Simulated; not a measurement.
# I on Pt(111): change of the work function, part 2 of 5

How does I on the top site change the work function of Pt(111) as the layer fills?

Plane-wave DFT, PBE, built-in PAW.

So far, work function, upper face (eV): step 2 (the clean slab) 5.70.

## 3. Adsorbate added, k-mesh 4×4×1, coverage 0.111 ML

System of this step: Pt36I (I/Pt(111)). The cell holds 37 atoms: 36 Pt and 1 I. Cell: a = 8.316 Å, b = 8.316 Å, c = 27.793 Å, α = 90.0°, β = 90.0°, γ = 60.0°. Vacuum lies along c.

The clean slab as it ended is repeated in the plane and the adsorbate is set on one face; the cell's size fixes the coverage, and the k-mesh shrinks with it to keep the sampling density about even. Adsorbate and upper layers relax, since the dipole depends on the height.

input.yaml

```yaml
crystal:
  lattice:
    - [8.3155757468, 1.0e-10, 0.0]
    - [4.1577878733, 7.2014998438, 0.0]
    - [0.0, 0.0, 27.7929934536]
  atoms:
    - { symbol: Pt, position: [0.0, 0.0, 0.3238226215] }
    - { symbol: Pt, position: [0.1111111111, 0.1111111111, 0.4052536865] }
    - { symbol: Pt, position: [0.2222222222, 0.2222222222, 0.488251565] }
    - { symbol: Pt, position: [0.0, 0.0, 0.5722842874] }
    - { symbol: Pt, position: [0.0, 0.3333333333, 0.3238226215] }
    - { symbol: Pt, position: [0.1111111111, 0.4444444444, 0.4052536865] }
    - { symbol: Pt, position: [0.2222222222, 0.5555555556, 0.488251565] }
    - { symbol: Pt, position: [0.0, 0.3333333333, 0.5722842874] }
    - { symbol: Pt, position: [0.0, 0.6666666667, 0.3238226215] }
    - { symbol: Pt, position: [0.1111111111, 0.7777777778, 0.4052536865] }
    - { symbol: Pt, position: [0.2222222222, 0.8888888889, 0.488251565] }
    - { symbol: Pt, position: [0.0, 0.6666666667, 0.5722842874] }
    - { symbol: Pt, position: [0.3333333333, 0.0, 0.3238226215] }
    - { symbol: Pt, position: [0.4444444444, 0.1111111111, 0.4052536865] }
    - { symbol: Pt, position: [0.5555555556, 0.2222222222, 0.488251565] }
    - { symbol: Pt, position: [0.3333333333, 0.0, 0.5722842874] }
    - { symbol: Pt, position: [0.3333333333, 0.3333333333, 0.3238226215] }
    - { symbol: Pt, position: [0.4444444444, 0.4444444444, 0.4052536865] }
    - { symbol: Pt, position: [0.5555555556, 0.5555555556, 0.488251565] }
    - { symbol: Pt, position: [0.3333333333, 0.3333333333, 0.5722842874] }
    - { symbol: Pt, position: [0.3333333333, 0.6666666667, 0.3238226215] }
    - { symbol: Pt, position: [0.4444444444, 0.7777777778, 0.4052536865] }
    - { symbol: Pt, position: [0.5555555556, 0.8888888889, 0.488251565] }
    - { symbol: Pt, position: [0.3333333333, 0.6666666667, 0.5722842874] }
    - { symbol: Pt, position: [0.6666666667, 0.0, 0.3238226215] }
    - { symbol: Pt, position: [0.7777777778, 0.1111111111, 0.4052536865] }
    - { symbol: Pt, position: [0.8888888889, 0.2222222222, 0.488251565] }
    - { symbol: Pt, position: [0.6666666667, 0.0, 0.5722842874] }
    - { symbol: Pt, position: [0.6666666667, 0.3333333333, 0.3238226215] }
    - { symbol: Pt, position: [0.7777777778, 0.4444444444, 0.4052536865] }
    - { symbol: Pt, position: [0.8888888889, 0.5555555556, 0.488251565] }
    - { symbol: Pt, position: [0.6666666667, 0.3333333333, 0.5722842874] }
    - { symbol: Pt, position: [0.6666666667, 0.6666666667, 0.3238226215] }
    - { symbol: Pt, position: [0.7777777778, 0.7777777778, 0.4052536865] }
    - { symbol: Pt, position: [0.8888888889, 0.8888888889, 0.488251565] }
    - { symbol: Pt, position: [0.6666666667, 0.6666666667, 0.5722842874] }
    - { symbol: I, position: [0.0, 0.0, 0.6761773785] }
kpoints:
  mp_grid: { grid: [4, 4, 1] }
hamiltonian:
  xc: pbe
scf:
  occupations: { method: fermi_dirac, width: 0.1 }
  convergence: { dr2_threshold: 1.0e-08 }
efield:
  axis: 3
  dipole_correction: true
  ramp_position: 0.97
  ramp_width: 0.06
relax:
  f_tol: 0.02
  max_steps: 60
  constraints:
    - { sites: [0, 1, 4, 5, 8, 9, 12, 13, 16, 17, 20, 21, 24, 25, 28, 29, 32, 33] }
output:
  bader: true
  write_potential: true
  write_density: true
  volumetric_format: npy
```

Started as:

```console
dft run input.yaml --threads 4 --pin off --max-ram 12288MiB --backend cpu --events-out ev --progress --plain --runs-dir out
```

Numbers of over 12 decimals in the logs are rounded to 6 here.

Log:

```text
[...]
Crystal: 37 atoms, lattice volume = 1664.373 Å³
Basis set: ecut = 420 eV, 32493 PW (Γ), exchange–correlation on 120×120×384 points (8 copies of the dense FFT grid, shifted against one another)
Bands: 399, of which v1, the nominal top of the filled ones, is band 333 counted from 1 (332 counted from 0)
Symmetry: 6 space group operations
[...]
k-points: 4 of 16 (time reversal used)
[...]
SCF iter   1: F=—  HF=-458332.533225 eV  |F-HF|=—  |Δ(HF+E_count)|=         —  Δρ=5.56e-3  dr2=3.53e0  ethr=1.77e-3  p=-0.073 e·Å  D=-7.88e-3 V/Å  ΔV_dip=0.22 eV  dr2_dipole=1.20e-1  V_vac-E_F(+/−)=5.47/5.25 eV  ⟨swp⟩=7.2  Hψ=6733  notcnv=0  defer=87
[...]
SCF iter  13: F=-458332.434683 eV  HF=-458332.434683 eV  |F-HF|=7.16e-9  |Δ(HF+E_count)|=   1.84e-8  Δρ=1.93e-7  dr2=2.03e-9  ethr=1.50e-12  p=-0.067 e·Å  D=-7.25e-3 V/Å  ΔV_dip=0.20 eV  dr2_dipole=1.32e-10  V_vac-E_F(+/−)=5.89/5.69 eV  ⟨swp⟩=8.0  Hψ=9281  notcnv=0
SCF 1 converged in 13 iterations: F = -458332.434683 eV  dr2 = 2.03e-9
[...]
relax step   1: F+E_penalty+E_count = -458332.43468279 eV  Δ(F+E_penalty+E_count) = +0.000e0 eV  max|allowed force component| = 1.371e0 eV/Å  Δτ_max = 0.0000 Å  (13 SCF iters, accepted)
[...]
SCF iter  12: F=-458332.658920 eV  HF=-458332.658920 eV  |F-HF|=4.89e-9  |Δ(HF+E_count)|=   2.56e-8  Δρ=2.02e-7  dr2=1.66e-9  ethr=1.50e-12  p=-0.001 e·Å  D=-6.24e-5 V/Å  ΔV_dip=0.00 eV  dr2_dipole=5.62e-12  V_vac-E_F(+/−)=5.69/5.68 eV  ⟨swp⟩=8.8  Hψ=9478  notcnv=0
SCF 2 converged in 12 iterations: F = -458332.658920 eV  dr2 = 1.66e-9
[...]
relax step   2: F+E_penalty+E_count = -458332.65892040 eV  Δ(F+E_penalty+E_count) = -2.242e-1 eV  max|allowed force component| = 8.124e-1 eV/Å  Δτ_max = 0.1955 Å  (12 SCF iters, accepted)
SCF iter   1: F=—  HF=-458332.656201 eV  |F-HF|=—  |Δ(HF+E_count)|=         —  Δρ=3.07e-3  dr2=4.41e-1  ethr=5.68e-4  p=-0.001 e·Å  D=-6.16e-5 V/Å  ΔV_dip=0.00 eV  dr2_dipole=1.36e-1  V_vac-E_F(+/−)=5.68/5.68 eV  ⟨swp⟩=6.5  Hψ=4334  notcnv=0  defer=91
[...]
SCF iter  12: F=-458332.618001 eV  HF=-458332.618001 eV  |F-HF|=9.02e-9  |Δ(HF+E_count)|=   3.89e-8  Δρ=3.41e-7  dr2=3.44e-9  ethr=1.50e-12  p=0.057 e·Å  D=6.25e-3 V/Å  ΔV_dip=-0.17 eV  dr2_dipole=1.71e-11  V_vac-E_F(+/−)=5.51/5.68 eV  ⟨swp⟩=9.0  Hψ=10037  notcnv=0
SCF 3 converged in 12 iterations: F = -458332.618001 eV  dr2 = 3.44e-9
[...]
relax step   3: F+E_penalty+E_count = -458332.61800144 eV  Δ(F+E_penalty+E_count) = +4.092e-2 eV  max|allowed force component| = 1.472e0 eV/Å  Δτ_max = 0.1564 Å  (12 SCF iters, rejected (line search))
[...]
relax step   4: F+E_penalty+E_count = -458332.69957954 eV  Δ(F+E_penalty+E_count) = -4.066e-2 eV  max|allowed force component| = 2.306e-1 eV/Å  Δτ_max = 0.0580 Å  (11 SCF iters, accepted)
SCF iter   1: F=—  HF=-458332.705104 eV  |F-HF|=—  |Δ(HF+E_count)|=         —  Δρ=3.97e-4  dr2=9.12e-3  ethr=9.60e-6  p=0.015 e·Å  D=1.62e-3 V/Å  ΔV_dip=-0.04 eV  dr2_dipole=3.30e-3  V_vac-E_F(+/−)=5.64/5.68 eV  ⟨swp⟩=5.0  Hψ=3743  notcnv=0  defer=79
[...]
SCF iter   9: F=-458332.702759 eV  HF=-458332.702759 eV  |F-HF|=1.41e-8  |Δ(HF+E_count)|=   2.65e-8  Δρ=3.45e-7  dr2=5.46e-9  ethr=1.50e-12  p=0.023 e·Å  D=2.55e-3 V/Å  ΔV_dip=-0.07 eV  dr2_dipole=1.46e-11  V_vac-E_F(+/−)=5.61/5.68 eV  ⟨swp⟩=9.0  Hψ=9898  notcnv=0
SCF 5 converged in 9 iterations: F = -458332.702759 eV  dr2 = 5.46e-9
relax step   5: F+E_penalty+E_count = -458332.70275858 eV  Δ(F+E_penalty+E_count) = -3.179e-3 eV  max|allowed force component| = 9.509e-3 eV/Å  Δτ_max = 0.0282 Å  (9 SCF iters, accepted)
NSCF: frozen V_eff on 4 k-points
[...]
WARN: The output density's exchange-correlation potential varies sharply where the density is thin. Do not read a vacuum level from v_tot or v_xc, or from such a field of the output density. On a cell that repeats whose density bears no net charge and no dipole along the vacuum's axis use v_es (v_loc + v_h of the components); under efield.dipole_correction with no amplitude use v_es + v_field, which holds any externa [...]
SCF converged after 9 iterations
Free energy (F): -458332.702759 eV
[...]
Internal energy: -458330.701738 eV  (E = F + TS)
E sigma→0 (E₀):  -458331.702248 eV
Entropy (-TS):   -2.001020 eV (-54.082 meV/atom)
Fermi energy:    4.045937 eV
Dipole field:    D = 0.002555 V/Å  (p = 0.023504 e·Å, saw-weighted, corrected)
Work function:   Φ+ = 5.6112 eV   Φ− = 5.6822 eV
[...]
--- Forces (eV/Å), atoms counted from 1 ---
  atom   1  Pt    -0.00000000     0.00000000    -0.50315764
  atom   2  Pt    -0.03434214    -0.01982744     0.55800023
  atom   3  Pt     0.00236233     0.00136389     0.00106319
  atom   4  Pt     0.00000000    -0.00000000    -0.00355173
  atom   5  Pt    -0.01316343     0.01695945    -0.48299403
  atom   6  Pt     0.00075582    -0.00043637     0.45584626
  atom   7  Pt     0.00000000    -0.00272778     0.00106319
  atom   8  Pt     0.00406807     0.00659243     0.00475272
  atom   9  Pt    -0.02126903     0.00292014    -0.48299403
  atom  10  Pt    -0.00000000     0.03965488     0.55800023
  atom  11  Pt     0.00631703    -0.00364714    -0.00681330
  atom  12  Pt    -0.00367518    -0.00681927     0.00475272
  atom  13  Pt     0.00810560    -0.01987959    -0.48299403
  atom  14  Pt    -0.00000000     0.00087274     0.45584626
  atom  15  Pt    -0.00236233     0.00136389     0.00106319
  atom  16  Pt     0.00774325     0.00022684     0.00475272
  atom  17  Pt    -0.00000000    -0.00000000    -0.46958082
  atom  18  Pt    -0.00075582    -0.00043637     0.45584626
  atom  19  Pt     0.00119401     0.00068936    -0.00136259
  atom  20  Pt     0.00000000    -0.00000000    -0.00355580
  atom  21  Pt     0.02126903     0.00292014    -0.48299403
  atom  22  Pt    -0.00030263     0.00017472     0.46663943
  atom  23  Pt     0.00000000    -0.00137872    -0.00136259
  atom  24  Pt     0.00367518    -0.00681927     0.00475272
  atom  25  Pt    -0.00810560    -0.01987959    -0.48299403
  atom  26  Pt     0.03434214    -0.01982744     0.55800023
  atom  27  Pt    -0.00000000     0.00729428    -0.00681330
  atom  28  Pt    -0.00774325     0.00022684     0.00475272
  atom  29  Pt     0.01316343     0.01695945    -0.48299403
  atom  30  Pt     0.00000000    -0.00034944     0.46663943
  atom  31  Pt    -0.00119401     0.00068936    -0.00136259
  atom  32  Pt    -0.00406807     0.00659243     0.00475272
  atom  33  Pt    -0.00000000     0.00000000    -0.57905650
  atom  34  Pt     0.00030263     0.00017472     0.46663943
  atom  35  Pt    -0.00631703    -0.00364714    -0.00681330
  atom  36  Pt     0.00000000     0.00000000    -0.00126920
  atom  37  I      0.00000000     0.00000000     0.00950936
  max |Σ_I F_I| component: 9.49e-6 eV/Å
--- Band table (eV) ---
  k-point 0: bands = [... 329 lower, 3.6650, 3.6855, 3.6890, 3.7043, 3.7086, 3.7086, 3.7391, 3.7549, ... 62 higher]
  k-point 1: bands = [... 329 lower, 3.9078, 3.9289, 3.9320, 3.9418, 4.0136, 4.0254, 4.0679, 4.1231, ... 62 higher]
  k-point 2: bands = [... 329 lower, 4.0195, 4.0511, 4.0556, 4.0613, 4.0670, 4.2154, 4.2733, 4.3545, ... 62 higher]
  k-point 3: bands = [... 329 lower, 3.9371, 4.0625, 4.1212, 4.1429, 4.1569, 4.1763, 4.1840, 4.2204, ... 62 higher]
--- Relaxed structure (5 steps of the walk, 4 accepted, 0 SCFs on fresh bases) ---
  F+E_penalty+E_count = -458332.70275858 eV   max|allowed force component| = 9.509e-3 eV/Å
  atoms:
    - { symbol: Pt, position: [0.0, 0.0, 0.323823] }
    - { symbol: Pt, position: [0.111111, 0.111111, 0.405254] }
    - { symbol: Pt, position: [0.222155, 0.222155, 0.488115] }
    - { symbol: Pt, position: [7.383464143753196e-19, 0, 0.574469] }
    - { symbol: Pt, position: [0.0, 0.3333333333, 0.323823] }
    - { symbol: Pt, position: [0.111111, 0.444444, 0.405254] }
    - { symbol: Pt, position: [0.222155, 0.555690, 0.488115] }
    - { symbol: Pt, position: [-0.000105786, 0.335158, 0.572097] }
    - { symbol: Pt, position: [0.0, 0.6666666667, 0.323823] }
    - { symbol: Pt, position: [0.111111, 0.7777777778, 0.405254] }
    - { symbol: Pt, position: [0.221377, 0.889312, 0.488777] }
    - { symbol: Pt, position: [-0.000105786, 0.664947, 0.572097] }
    - { symbol: Pt, position: [0.3333333333, 0, 0.323823] }
    - { symbol: Pt, position: [0.444444, 0.111111, 0.405254] }
    - { symbol: Pt, position: [0.555690, 0.222155, 0.488115] }
    - { symbol: Pt, position: [0.335158, -0.000105786, 0.572097] }
    - { symbol: Pt, position: [0.333333, 0.333333, 0.323823] }
    - { symbol: Pt, position: [0.444444, 0.444444, 0.405254] }
    - { symbol: Pt, position: [0.555531, 0.555531, 0.488050] }
    - { symbol: Pt, position: [0.333333, 0.333333, 0.572275] }
    - { symbol: Pt, position: [0.3333333333, 0.6666666667, 0.323823] }
    - { symbol: Pt, position: [0.4444444444, 0.7777777778, 0.405254] }
    - { symbol: Pt, position: [0.555531, 0.888938, 0.488050] }
    - { symbol: Pt, position: [0.335158, 0.664947, 0.572097] }
    - { symbol: Pt, position: [0.6666666667, 0.0, 0.323823] }
    - { symbol: Pt, position: [0.7777777778, 0.1111111111, 0.405254] }
    - { symbol: Pt, position: [0.889312, 0.221377, 0.488777] }
    - { symbol: Pt, position: [0.664947, -0.000105786, 0.572097] }
    - { symbol: Pt, position: [0.666667, 0.333333, 0.323823] }
    - { symbol: Pt, position: [0.777778, 0.4444444444, 0.405254] }
    - { symbol: Pt, position: [0.888938, 0.555531, 0.488050] }
    - { symbol: Pt, position: [0.664947, 0.335158, 0.572097] }
    - { symbol: Pt, position: [0.666667, 0.666667, 0.323823] }
    - { symbol: Pt, position: [0.777778, 0.7777777778, 0.405254] }
    - { symbol: Pt, position: [0.889312, 0.889312, 0.488777] }
    - { symbol: Pt, position: [0.666667, 0.666667, 0.572475] }
    - { symbol: I, position: [-2.9547899237133203e-18, 0, 0.667433] }
--- Bader charges: 37 sites ---
  site symbol  charge [e]  shift [e]
     0     Pt     -0.0434     0.0000
     1     Pt      0.0481     0.0000
     2     Pt      0.0389     0.0000
     3     Pt     -0.0578     0.0008
     4     Pt     -0.0433     0.0000
     5     Pt      0.0485     0.0000
     6     Pt      0.0389     0.0000
     7     Pt     -0.0297     0.0000
     8     Pt     -0.0432     0.0000
     9     Pt      0.0481     0.0000
    10     Pt      0.0212     0.0000
    11     Pt     -0.0297     0.0000
    12     Pt     -0.0433     0.0000
    13     Pt      0.0485     0.0000
    14     Pt      0.0389     0.0000
    15     Pt     -0.0296     0.0000
    16     Pt     -0.0416     0.0000
    17     Pt      0.0485     0.0000
    18     Pt      0.0414     0.0000
    19     Pt     -0.0382     0.0000
    20     Pt     -0.0433     0.0000
    21     Pt      0.0459     0.0000
    22     Pt      0.0414     0.0000
    23     Pt     -0.0296     0.0000
    24     Pt     -0.0433     0.0000
    25     Pt      0.0481     0.0000
    26     Pt      0.0213     0.0000
    27     Pt     -0.0297     0.0000
    28     Pt     -0.0432     0.0000
    29     Pt      0.0459     0.0000
    30     Pt      0.0414     0.0000
    31     Pt     -0.0297     0.0000
    32     Pt     -0.0429     0.0000
    33     Pt      0.0459     0.0000
    34     Pt      0.0213     0.0000
    35     Pt     -0.0389     0.0000
    36      I     -0.0318     0.0008
  estimated error of the sums over rays = 1.8e-4 e
```

Elapsed: 15 min, on 4 threads of Arm Neoverse V1, shared host; peak memory 8.9 GiB; 46 min of CPU time.

Relaxation path:

| step | energy less that of the first step (eV) | largest force component (eV/Å) |
| --- | --- | --- |
| 1 | 0.0000 | 1.3706 |
| 2 | -0.2242 | 0.8124 |
| 3 | -0.1833 | 1.4719 |
| 4 | -0.2649 | 0.2306 |
| 5 | -0.2681 | 0.0095 |

Relaxation step 3 was tried and not accepted.

Forces are held to the 6 operations that the run works with; a distortion that breaks them can't arise in this run.

The atoms that moved most (Å):

| atom | dx | dy | dz | length |
| --- | --- | --- | --- | --- |
| I37 | 0.000 | 0.000 | -0.243 | 0.243 |
| Pt4 | 0.000 | 0.000 | 0.061 | 0.061 |
| Pt35 | 0.005 | 0.003 | 0.015 | 0.016 |
| Pt27 | 0.000 | -0.006 | 0.015 | 0.016 |
| Pt11 | -0.005 | 0.003 | 0.015 | 0.016 |
| Pt12 | -0.008 | -0.012 | -0.005 | 0.016 |
| Pt24 | 0.008 | -0.012 | -0.005 | 0.016 |
| Pt28 | -0.015 | -0.001 | -0.005 | 0.016 |

Final coordinates:

```
Pt I
1.0
     8.31558    0.00000    0.00000
     4.15779    7.20150    0.00000
     0.00000    0.00000   27.79299
Pt I
36 1
Direct
  0.00000 0.00000 0.32382
  0.11111 0.11111 0.40525
  0.22216 0.22216 0.48811
  0.00000 0.00000 0.57447
  0.00000 0.33333 0.32382
  0.11111 0.44444 0.40525
  0.22216 0.55569 0.48811
  0.99989 0.33516 0.57210
  0.00000 0.66667 0.32382
  0.11111 0.77778 0.40525
  0.22138 0.88931 0.48878
  0.99989 0.66495 0.57210
  0.33333 0.00000 0.32382
  0.44444 0.11111 0.40525
  0.55569 0.22216 0.48811
  0.33516 0.99989 0.57210
  0.33333 0.33333 0.32382
  0.44444 0.44444 0.40525
  0.55553 0.55553 0.48805
  0.33333 0.33333 0.57227
  0.33333 0.66667 0.32382
  0.44444 0.77778 0.40525
  0.55553 0.88894 0.48805
  0.33516 0.66495 0.57210
  0.66667 0.00000 0.32382
  0.77778 0.11111 0.40525
  0.88931 0.22138 0.48878
  0.66495 0.99989 0.57210
  0.66667 0.33333 0.32382
  0.77778 0.44444 0.40525
  0.88894 0.55553 0.48805
  0.66495 0.33516 0.57210
  0.66667 0.66667 0.32382
  0.77778 0.77778 0.40525
  0.88931 0.88931 0.48878
  0.66667 0.66667 0.57248
  0.00000 0.00000 0.66743
```

This step gave:

```yaml
energy_at_zero_smearing: -458331.7022 eV
work_function_upper_face: 5.611 eV
work_function_lower_face: 5.682 eV
dipole_along_the_normal: 0.02350 e·Å
step_between_the_vacuum_levels: -0.07101 eV
```

Running mean over 2.263 Å of the planar mean; the ramp of the sawtooth is left out. Electron's electrostatic potential energy less the Fermi level against z:

| z (Å) | electron's electrostatic potential energy less the Fermi level (eV) |
| --- | --- |
| 3.5 | 5.68 |
| 4.0 | 5.68 |
| 4.5 | 5.68 |
| 5.0 | 5.68 |
| 5.5 | 5.67 |
| 6.0 | 5.62 |
| 6.5 | 5.43 |
| 7.0 | 4.60 |
| 7.5 | 1.22 |
| 8.0 | -4.96 |
| 8.5 | -9.96 |
| 9.0 | -11.6 |
| 9.5 | -11.9 |
| 10.0 | -12.1 |
| 10.5 | -12.1 |
| 11.0 | -12.2 |
| 11.5 | -12.1 |
| 12.0 | -11.8 |
| 12.5 | -11.7 |
| 13.0 | -11.9 |
| 13.5 | -12.1 |
| 14.0 | -11.8 |
| 14.5 | -11.2 |
| 15.0 | -11.2 |
| 15.5 | -11.5 |
| 16.0 | -11.4 |
| 16.5 | -9.43 |
| 17.0 | -4.18 |
| 17.5 | 1.42 |
| 18.0 | 3.85 |
| 18.5 | 4.29 |
| 19.0 | 4.55 |
| 19.5 | 4.88 |
| 20.0 | 5.17 |
| 20.5 | 5.46 |
| 21.0 | 5.58 |
| 21.5 | 5.60 |
| 22.0 | 5.61 |
| 22.5 | 5.61 |
| 23.0 | 5.61 |
| 23.5 | 5.61 |
| 24.0 | 5.61 |
| 24.5 | 5.61 |

The relaxation took 5 steps and lowered the energy by 0.27 eV; the largest force on the free atoms ends at 0.0095 eV/Å.

The covered face has 5.61 eV, -0.09 eV against the clean one; the bare back face has moved by +0.01 eV, a measure of how thin the slab is.

[end of part 2 of 5]

[Logs are printed without paths, hosts, clocks, repeated set-up lines and the standing remarks that a program may print on its own settings, such as how far it seeks lower states.]

[Hosts, paths, dates, database ids (printed as entryN), source tags and the programs' standing remarks are cut or masked in the printed files.]

[Maps of the electrostatic potential energy from the program leave out the sawtooth potential of an applied field or a dipole correction, so their vacuum need not be flat; planar profiles and work functions include it.]
